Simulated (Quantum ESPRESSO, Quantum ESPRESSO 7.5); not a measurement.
## 1T-CaF2, 1 layer: vacuum convergence

Wanted: the cheapest sound input for 1T-CaF2, 1 layer, from a series that sets result against time.

Program: Quantum ESPRESSO 7.5. Level of theory: plane-wave DFT, PBE, GBRV ultrasoft pseudopotentials. Results are calculated unless marked as measured.

## (1) The structure

The cell holds 3 atoms: 2 F and 1 Ca. Cell: a = 3.580 Å, b = 3.580 Å, c = 25.838 Å, α = 90.0°, β = 90.0°, γ = 120.0°. It derives from CaF2. Vacuum lies along c.

Structure file:

```cif
data_structure
_symmetry_space_group_name_H-M 'P 1'
_symmetry_Int_Tables_number 1
_cell_length_a 3.5800
_cell_length_b 3.5800
_cell_length_c 25.8379
_cell_angle_alpha 90.000
_cell_angle_beta 90.000
_cell_angle_gamma 120.000
_cell_volume 286.78
loop_
_atom_site_label
_atom_site_type_symbol
_atom_site_fract_x
_atom_site_fract_y
_atom_site_fract_z
_atom_site_occupancy
F1 F 0.66667 0.33333 0.46443 1
Ca2 Ca 0.00000 0.00000 0.50000 1
F3 F 0.33333 0.66667 0.53557 1
```

This sheet is a model structure: its symmetry is held, and its stability is not tested here.

## (2) SCF with pw.x: 24 Å of vacuum

The first run is the reference of the series.

File c0.in:

```
&control
  prefix = 'c0'
  outdir = './out'
  pseudo_dir = './pseudo'
  calculation = 'scf'
  tprnfor = .true.
/
&system
  ibrav = 0
  nat = 3
  ntyp = 2
  ecutwfc = 40
  ecutrho = 200
  occupations = 'smearing'
  smearing = 'fd'
  degauss = 0.004
/
&electrons
  conv_thr = 1e-07
  mixing_beta = 0.4
  electron_maxstep = 120
  mixing_mode = 'local-TF'
/
ATOMIC_SPECIES
  F   18.9984  f_pbe_v1.4.uspp.F.UPF
  Ca  40.0780  ca_pbe_v1.uspp.F.UPF
CELL_PARAMETERS angstrom
  3.58000000000000 0.00000000000000 0.00000000000000
  -1.79000000000000 3.10037094554829 0.00000000000000
  0.00000000000000 0.00000000000000 25.83794522950676
ATOMIC_POSITIONS crystal
  F   0.666666666667 0.333333333333 0.464433216086
  Ca  0.000000000000 0.000000000000 0.500000000000
  F   0.333333333333 0.666666666667 0.535566783914
K_POINTS automatic
  12 12 1 0 0 0
```

On the command line:

```bash
$ OMP_NUM_THREADS=1 mpirun -n 4 pw.x -nk 4 -in c0.in > c0.out
```

The program printed:

```text
Program PWSCF v.7.5 starts
[citation notice left out]

     Parallel version (MPI & OpenMP), running on       4 processor cores
     Number of MPI processes:                 4
     Threads/MPI process:                     1

     MPI processes distributed on     1 nodes
[...]
Current dimensions of program PWSCF are:
     Max number of different atomic species (ntypx) = 10
     Max number of k-points (npk) =  40000
     Max angular momentum in pseudopotentials (lmaxx) =  4
     Message from routine setup:
     using ibrav=0 with symmetry is DISCOURAGED, use correct ibrav instead

     K-points division:     npool     =       4
     Subspace diagonalization in iterative solution of the eigenvalue problem:
     a serial algorithm will be used

     G-vector sticks info
     --------------------
     sticks:   dense  smooth     PW     G-vecs:    dense   smooth      PW
     Sum         637     511    151                92559    66215   10997

     Using Slab Decomposition

     bravais-lattice index     =            0
     lattice parameter (alat)  =       6.7652  a.u.
     unit-cell volume          =    1935.3132 (a.u.)^3
     number of atoms/cell      =            3
     number of atomic types    =            2
     number of electrons       =        24.00
     number of Kohn-Sham states=           16
     kinetic-energy cutoff     =      40.0000  Ry
     charge density cutoff     =     200.0000  Ry
     scf convergence threshold =      1.0E-07
     mixing beta               =       0.4000
     number of iterations used =            8  local-TF  mixing
     Exchange-correlation= SLA  PW   PBE  PBE
                           (   1   4   3   4   0   0   0)

     celldm(1)=   6.765220  celldm(2)=   0.000000  celldm(3)=   0.000000
     celldm(4)=   0.000000  celldm(5)=   0.000000  celldm(6)=   0.000000

     crystal axes: (cart. coord. in units of alat)
               a(1) = (   1.000000   0.000000   0.000000 )
               a(2) = (  -0.500000   0.866025   0.000000 )
               a(3) = (   0.000000   0.000000   7.217303 )

     reciprocal axes: (cart. coord. in units 2 pi/alat)
               b(1) = (  1.000000  0.577350 -0.000000 )
               b(2) = (  0.000000  1.154701  0.000000 )
               b(3) = (  0.000000 -0.000000  0.138556 )

     PseudoPot. # 1 for F  read from file:
     ./pseudo/f_pbe_v1.4.uspp.F.UPF
     Pseudo is Ultrasoft, Zval =  7.0
     Generated by new atomic code, or converted to UPF format
     Using radial grid of  799 points,  4 beta functions with:
                l(1) =   0
                l(2) =   0
                l(3) =   1
                l(4) =   1
     Q(r) pseudized with  8 coefficients,  rinner =    0.950   0.950   0.950

     PseudoPot. # 2 for Ca read from file:
     ./pseudo/ca_pbe_v1.uspp.F.UPF
     Pseudo is Ultrasoft + core correction, Zval = 10.0
     Generated by new atomic code, or converted to UPF format
     Using radial grid of  845 points,  6 beta functions with:
                l(1) =   0
                l(2) =   0
                l(3) =   1
                l(4) =   1
                l(5) =   2
                l(6) =   2
     Q(r) pseudized with  8 coefficients,  rinner =    1.500   1.500   1.500
                                                       1.500   1.500

     atomic species   valence    mass     pseudopotential
     F                 7.00    18.99840     F ( 1.00)
     Ca               10.00    40.07800     Ca( 1.00)

     12 Sym. Ops., with inversion, found

   Cartesian axes

     site n.     atom                  positions (alat units)
         1        F      tau(   1) = (   0.5000000   0.2886751   3.3519553  )
         2        Ca     tau(   2) = (   0.0000000   0.0000000   3.6086516  )
         3        F      tau(   3) = (  -0.0000000   0.5773503   3.8653478  )

     number of k points=    19  Fermi-Dirac smearing, width (Ry)=  0.0040
                       cart. coord. in units 2pi/alat
        k(    1) = (   0.0000000   0.0000000   0.0000000), wk =   0.0138889
        k(    2) = (   0.0000000   0.0962250   0.0000000), wk =   0.0833333
        k(    3) = (   0.0000000   0.1924501   0.0000000), wk =   0.0833333
        k(    4) = (   0.0000000   0.2886751   0.0000000), wk =   0.0833333
        k(    5) = (   0.0000000   0.3849002   0.0000000), wk =   0.0833333
        k(    6) = (   0.0000000   0.4811252   0.0000000), wk =   0.0833333
        k(    7) = (   0.0000000  -0.5773503   0.0000000), wk =   0.0416667
        k(    8) = (   0.0833333   0.1443376   0.0000000), wk =   0.0833333
        k(    9) = (   0.0833333   0.2405626   0.0000000), wk =   0.1666667
        k(   10) = (   0.0833333   0.3367877   0.0000000), wk =   0.1666667
[...]
k(   19) = (   0.3333333   0.5773503   0.0000000), wk =   0.0277778

     Dense  grid:    92559 G-vectors     FFT dimensions: (  32,  32, 225)

     Smooth grid:    66215 G-vectors     FFT dimensions: (  27,  27, 200)

     Estimated max dynamical RAM per process >     143.40 MB

     Estimated total dynamical RAM >     505.81 MB

     Initial potential from superposition of free atoms

     starting charge      23.9945, renormalised to      24.0000

     negative rho (up, down):  3.881E-04 0.000E+00
     Starting wfcs are   18 randomized atomic wfcs

     total cpu time spent up to now is        1.0 secs

     per-process dynamical memory:    65.6 Mb

     Self-consistent Calculation

     iteration #  1     ecut=    40.00 Ry     beta= 0.40
     Davidson diagonalization with overlap
     ethr =  1.00E-02,  avg # of iterations =  2.0

     negative rho (up, down):  7.870E-08 0.000E+00

     total cpu time spent up to now is        2.7 secs

     total energy              =    -172.69709456 Ry
     estimated scf accuracy    <       0.45445462 Ry

     iteration #  2     ecut=    40.00 Ry     beta= 0.40
[...]
negative rho (up, down):  3.808E-08 0.000E+00

[...]
total energy              =    -172.67024537 Ry
     estimated scf accuracy    <       0.15561638 Ry

     iteration #  3     ecut=    40.00 Ry     beta= 0.40
[...]
negative rho (up, down):  5.615E-08 0.000E+00

[...]
total energy              =    -172.68398677 Ry
     estimated scf accuracy    <       0.03509321 Ry

     iteration #  4     ecut=    40.00 Ry     beta= 0.40
[...]
total energy              =    -172.68038260 Ry
     estimated scf accuracy    <       0.01383238 Ry

     iteration #  5     ecut=    40.00 Ry     beta= 0.40
[...]
negative rho (up, down):  4.063E-04 0.000E+00

[...]
total energy              =    -172.67991016 Ry
     estimated scf accuracy    <       0.00828749 Ry

     iteration #  6     ecut=    40.00 Ry     beta= 0.40
[...]
negative rho (up, down):  1.349E-02 0.000E+00

[...]
total energy              =    -172.67935267 Ry
     estimated scf accuracy    <       0.00425110 Ry

     iteration #  7     ecut=    40.00 Ry     beta= 0.40
[...]
negative rho (up, down):  1.431E-02 0.000E+00

[...]
total energy              =    -172.67889501 Ry
     estimated scf accuracy    <       0.00327677 Ry

     iteration #  8     ecut=    40.00 Ry     beta= 0.40
[...]
negative rho (up, down):  1.935E-02 0.000E+00

[...]
total energy              =    -172.67828081 Ry
     estimated scf accuracy    <       0.00203435 Ry

     iteration #  9     ecut=    40.00 Ry     beta= 0.40
[...]
negative rho (up, down):  1.855E-02 0.000E+00

[...]
total energy              =    -172.67783809 Ry
     estimated scf accuracy    <       0.00142321 Ry

     iteration # 10     ecut=    40.00 Ry     beta= 0.40
[...]
negative rho (up, down):  1.168E-02 0.000E+00

[...]
total energy              =    -172.67786636 Ry
     estimated scf accuracy    <       0.00058113 Ry

     iteration # 11     ecut=    40.00 Ry     beta= 0.40
[...]
negative rho (up, down):  6.211E-03 0.000E+00

[...]
total energy              =    -172.67777217 Ry
     estimated scf accuracy    <       0.00035942 Ry

     iteration # 12     ecut=    40.00 Ry     beta= 0.40
[...]
negative rho (up, down):  1.426E-03 0.000E+00

[...]
total energy              =    -172.67777687 Ry
     estimated scf accuracy    <       0.00006570 Ry

     iteration # 13     ecut=    40.00 Ry     beta= 0.40
[...]
negative rho (up, down):  7.842E-04 0.000E+00

[...]
total energy              =    -172.67777752 Ry
     estimated scf accuracy    <       0.00000687 Ry

     iteration # 14     ecut=    40.00 Ry     beta= 0.40
[...]
negative rho (up, down):  4.466E-04 0.000E+00

[...]
total energy              =    -172.67777497 Ry
     estimated scf accuracy    <       0.00000116 Ry

     iteration # 15     ecut=    40.00 Ry     beta= 0.40
[...]
negative rho (up, down):  3.285E-04 0.000E+00

[...]
total energy              =    -172.67777579 Ry
     estimated scf accuracy    <       0.00000021 Ry

     iteration # 16     ecut=    40.00 Ry     beta= 0.40
[...]
negative rho (up, down):  3.316E-04 0.000E+00

[...]
End of self-consistent calculation

          k = 0.0000 0.0000 0.0000 (  8235 PWs)   bands (ev):

   -42.7990 -26.4162 -26.3632 -23.6844 -23.6844 -23.3854  -8.4658  -8.4658
    -8.2324  -7.2622  -7.2012  -7.2012   0.0678   0.9937   1.4308   1.8400

          k = 0.0000 0.0962 0.0000 (  8243 PWs)   bands (ev):

   -42.7954 -26.4156 -26.4012 -23.6910 -23.6324 -23.4114  -8.4535  -8.4336
    -8.2236  -7.2661  -7.2245  -7.2236   0.2024   1.0786   1.5399   1.9359

          k = 0.0000 0.1925 0.0000 (  8236 PWs)   bands (ev):

   -42.7857 -26.5449 -26.3636 -23.7091 -23.5547 -23.4283  -8.4171  -8.3434
    -8.2174  -7.3915  -7.2864  -7.1495   0.5701   1.3246   1.8658   2.1672

          k = 0.0000 0.2887 0.0000 (  8284 PWs)   bands (ev):

   -42.7723 -26.7056 -26.3081 -23.7336 -23.6419 -23.2769  -8.4103  -8.2171
    -8.2117  -7.4619  -7.3791  -7.0809   1.0796   1.6602   2.2454   2.4028

          k = 0.0000 0.3849 0.0000 (  8278 PWs)   bands (ev):

   -42.7589 -26.8514 -26.2487 -23.7582 -23.7579 -23.1138  -8.5363  -8.1239
    -8.0606  -7.4892  -7.4259  -7.0657   1.5933   1.8144   2.5947   3.0928

          k = 0.0000 0.4811 0.0000 (  8308 PWs)   bands (ev):

   -42.7490 -26.9507 -26.2023 -23.8474 -23.7755 -22.9999  -8.6729  -8.0059
    -7.9122  -7.6064  -7.3413  -7.1129   1.8062   1.9208   3.1506   3.3078

[...]
the Fermi energy is    -1.4902 ev

!    total energy              =    -172.67777583 Ry
     estimated scf accuracy    <       0.00000002 Ry
     smearing contrib. (-TS)   =      -0.00000000 Ry
     internal energy E=F+TS    =    -172.67777583 Ry

     The total energy is F=E-TS. E is the sum of the following terms:
     one-electron contribution =   -1248.31538781 Ry
     hartree contribution      =     627.64375915 Ry
     xc contribution           =     -30.85115994 Ry
     ewald contribution        =     478.84501278 Ry

     convergence has been achieved in  16 iterations

     negative rho (up, down):  3.316E-04 0.000E+00

     Forces acting on atoms (cartesian axes, Ry/au):

     atom    1 type  1   force =     0.00000000    0.00000000   -0.01190458
     atom    2 type  2   force =    -0.00000000    0.00000000    0.00000000
     atom    3 type  1   force =     0.00000000    0.00000000    0.01190458

     Total force =     0.016836     Total SCF correction =     0.000404

[...]
=------------------------------------------------------------------------------=
   JOB DONE.
=------------------------------------------------------------------------------=
```

The job ended after 34 s (4 MPI ranks of Arm Neoverse V1, shared host; peak memory 0.47 GiB; 2.3 min of CPU time).

Numbers from this step:

| Property | Result |
| --- | --- |
| free energy | -2349.4008 eV |
| Fermi energy | -1.490 eV |
| valence top, on the run's zero | -7.047 eV |
| conduction bottom, on the run's zero | 0.06776 eV |
| gap by band count | 7.115 eV |

The program's own clock; routines nest. Time by routine:

```csv
routine,wall time (s),calls
PWSCF,33.55,1
electrons,32.29,1
c_bands,17.36,16
cegterg,16.12,80
h_psi,13.46,571
fftw,13.37,8704
vloc_psi,12.28,571
mix_rho,7.9,16
ffts,5.3,1878
sum_band,4.2,16
newd,1.62,17
v_of_rho,1.23,17
init_run,0.85,1
calbec,0.74,671
```

The run needed 16 iterations to bring the estimated error under 1e-07 Ry; the largest force on any atom, held or free, is 0.31 eV/Å.

## (3) Potential by pp.x

plot_num = 11 writes the bare and Hartree potential. It leaves out exchange and correlation, which fade slowly, so it flattens close to the surface.

File c0.pot.in:

```
&inputpp
  prefix = 'c0'
  outdir = './out'
  filplot = 'c0.pot.dat'
  plot_num = 11
/
```

On the command line:

```bash
$ OMP_NUM_THREADS=1 mpirun -n 4 pp.x -in c0.pot.in > c0.pot.out
```

The program printed:

```text
[banner, memory and clock lines left out]
Program POST-PROC v.7.5 starts

          URL

     ./out/c0.save/

     IMPORTANT: XC functional enforced from input :
     Exchange-correlation= PBE
                           (   1   4   3   4   0   0   0)
     Any further DFT definition will be discarded
     Please, verify this is what you really want

     negative rho (up, down):  3.316E-04 0.000E+00

     Calling punch_plot, plot_num =  11
     Writing data to file  c0.pot.dat
     Message from routine chdens:
     namelist plot not found or invalid, exiting
```

Elapsed: 0.96 s, on 4 MPI ranks; peak memory 0.11 GiB; 3.5 s of CPU time.

This step gave:

| Quantity | Value |
| --- | --- |
| potential in the middle of the vacuum, over the valence top | 8.726 eV |

Electrostatic potential energy of an electron; zero at the highest filled level of the SCF mesh. The potential energy, planar mean by z:

z (Å), potential energy, planar mean (eV) and a bar from the least value:
```
        0       8.73 ##############################
        1       8.73 ##############################
        2       8.73 ##############################
        3       8.73 ##############################
        4       8.73 ##############################
        5       8.73 ##############################
        6       8.73 ##############################
        7       8.73 ##############################
        8       8.73 ##############################
        9       8.72 ##############################
       10       8.71 ##############################
       11       8.27 #############################
       12      -1.67 ###########
       13      -7.94 
       14       0.23 ###############
       15       8.47 ##############################
       16       8.72 ##############################
       17       8.72 ##############################
       18       8.73 ##############################
       19       8.73 ##############################
       20       8.73 ##############################
       21       8.73 ##############################
       22       8.73 ##############################
       23       8.73 ##############################
       24       8.73 ##############################
       25       8.73 ##############################
```

Inside the slab this potential holds the local part of the pseudopotentials, which can be repulsive at the nuclei; only its value in the vacuum has a meaning of its own.

## (4) Ground state: 18 Å of vacuum

c2.in is the input of step 2 with these lines changed:

```diff
@@ -1,3 +1,3 @@
 &control
-  prefix = 'c0'
+  prefix = 'c2'
   outdir = './out'
@@ -29,7 +29,7 @@
   -1.79000000000000 3.10037094554829 0.00000000000000
-  0.00000000000000 0.00000000000000 25.83794522950676
+  0.00000000000000 0.00000000000000 19.83794522950676
 ATOMIC_POSITIONS crystal
-  F   0.666666666667 0.333333333333 0.464433216086
+  F   0.666666666667 0.333333333333 0.453676018150
   Ca  0.000000000000 0.000000000000 0.500000000000
-  F   0.333333333333 0.666666666667 0.535566783914
+  F   0.333333333333 0.666666666667 0.546323981850
 K_POINTS automatic
```

On the command line:

```bash
$ OMP_NUM_THREADS=1 mpirun -n 4 pw.x -nk 4 -in c2.in > c2.out
```

The program printed:

```text
[banner, memory and clock lines left out]
Program PWSCF v.7.5 starts
[...]
Message from routine setup:
[...]
number of electrons       =        24.00
     number of Kohn-Sham states=           16
     kinetic-energy cutoff     =      40.0000  Ry
     charge density cutoff     =     200.0000  Ry
[...]
number of k points=    19  Fermi-Dirac smearing, width (Ry)=  0.0040
[...]
Dense  grid:    71065 G-vectors     FFT dimensions: (  32,  32, 180)
[...]
negative rho (up, down):  2.948E-04 0.000E+00
     Starting wfcs are   18 randomized atomic wfcs
[...]
negative rho (up, down):  4.523E-08 0.000E+00
[...]
estimated scf accuracy    <       0.45404370 Ry
[...]
estimated scf accuracy    <       0.15500520 Ry
[...]
estimated scf accuracy    <       0.03540696 Ry
[...]
negative rho (up, down):  4.364E-05 0.000E+00
[...]
estimated scf accuracy    <       0.01419690 Ry
[...]
negative rho (up, down):  1.291E-03 0.000E+00
[...]
estimated scf accuracy    <       0.00842283 Ry
[...]
negative rho (up, down):  1.725E-02 0.000E+00
[...]
estimated scf accuracy    <       0.00391249 Ry
[...]
negative rho (up, down):  1.487E-02 0.000E+00
[...]
estimated scf accuracy    <       0.00283980 Ry
[...]
negative rho (up, down):  1.868E-02 0.000E+00
[...]
estimated scf accuracy    <       0.00131113 Ry
[...]
negative rho (up, down):  9.892E-03 0.000E+00
[...]
estimated scf accuracy    <       0.00114128 Ry
[...]
negative rho (up, down):  4.291E-03 0.000E+00
[...]
estimated scf accuracy    <       0.00009098 Ry
[...]
negative rho (up, down):  8.340E-04 0.000E+00
[...]
estimated scf accuracy    <       0.00002993 Ry
[...]
negative rho (up, down):  3.740E-04 0.000E+00
[...]
estimated scf accuracy    <       0.00000808 Ry
[...]
negative rho (up, down):  3.236E-04 0.000E+00
[...]
estimated scf accuracy    <       0.00000171 Ry
[...]
negative rho (up, down):  2.609E-04 0.000E+00
[...]
the Fermi energy is    -0.9828 ev
!    total energy              =    -172.67777139 Ry
     estimated scf accuracy    <       0.00000006 Ry
     smearing contrib. (-TS)   =      -0.00000000 Ry
     internal energy E=F+TS    =    -172.67777139 Ry
[...]
one-electron contribution =    -908.09612136 Ry
     hartree contribution      =     457.98088802 Ry
     xc contribution           =     -30.85080468 Ry
     ewald contribution        =     308.28826663 Ry
     convergence has been achieved in  14 iterations
     negative rho (up, down):  2.609E-04 0.000E+00
[...]
Total force =     0.016845     Total SCF correction =     0.000014
[...]
```

Wall time 22 s (4 MPI ranks); peak memory 0.52 GiB; 88 s of CPU time.

Read from the output:

* Fermi energy: -0.9828 eV
* valence top, on the run's zero: -6.539 eV
* conduction bottom, on the run's zero: 0.5735 eV
* gap by band count: 7.112 eV

The program's own clock; routines nest. Time by routine:

```csv
routine,wall time (s),calls
PWSCF,21.65,1
electrons,20.59,1
c_bands,11.42,14
cegterg,10.3,70
h_psi,8.62,464
fftw,8.58,7474
vloc_psi,7.86,464
mix_rho,4.42,14
ffts,2.82,1518
sum_band,2.78,14
newd,1.13,15
v_of_rho,0.89,15
init_run,0.72,1
calbec,0.49,554
```

## (5) Potential by pp.x

File c2.pot.in:

```
&inputpp
  prefix = 'c2'
  outdir = './out'
  filplot = 'c2.pot.dat'
  plot_num = 11
/
```

On the command line:

```bash
$ OMP_NUM_THREADS=1 mpirun -n 4 pp.x -in c2.pot.in > c2.pot.out
```

Elapsed: 0.91 s, on 4 MPI ranks; peak memory 0.1 GiB; 3.3 s of CPU time.

This step gave:

| Quantity | Value |
| --- | --- |
| potential in the middle of the vacuum, over the valence top | 8.724 eV |

Counted from each run's own zero (the valence top), the vacuum level differs from the first run's by -1 meV.

(Continued in part 2 of 2.)

[Logs are printed without paths, hosts, clocks, repeated set-up lines and the standing remarks that a program may print on its own settings, such as how far it seeks lower states.]

[Hosts, paths, dates, database ids (printed as entryN), source tags and the programs' standing remarks are cut or masked in the printed files.]

[Maps of the electrostatic potential energy from the unnamed code leave out the sawtooth potential of an applied field or a dipole correction, so their vacuum need not be flat; planar profiles and work functions include it.]
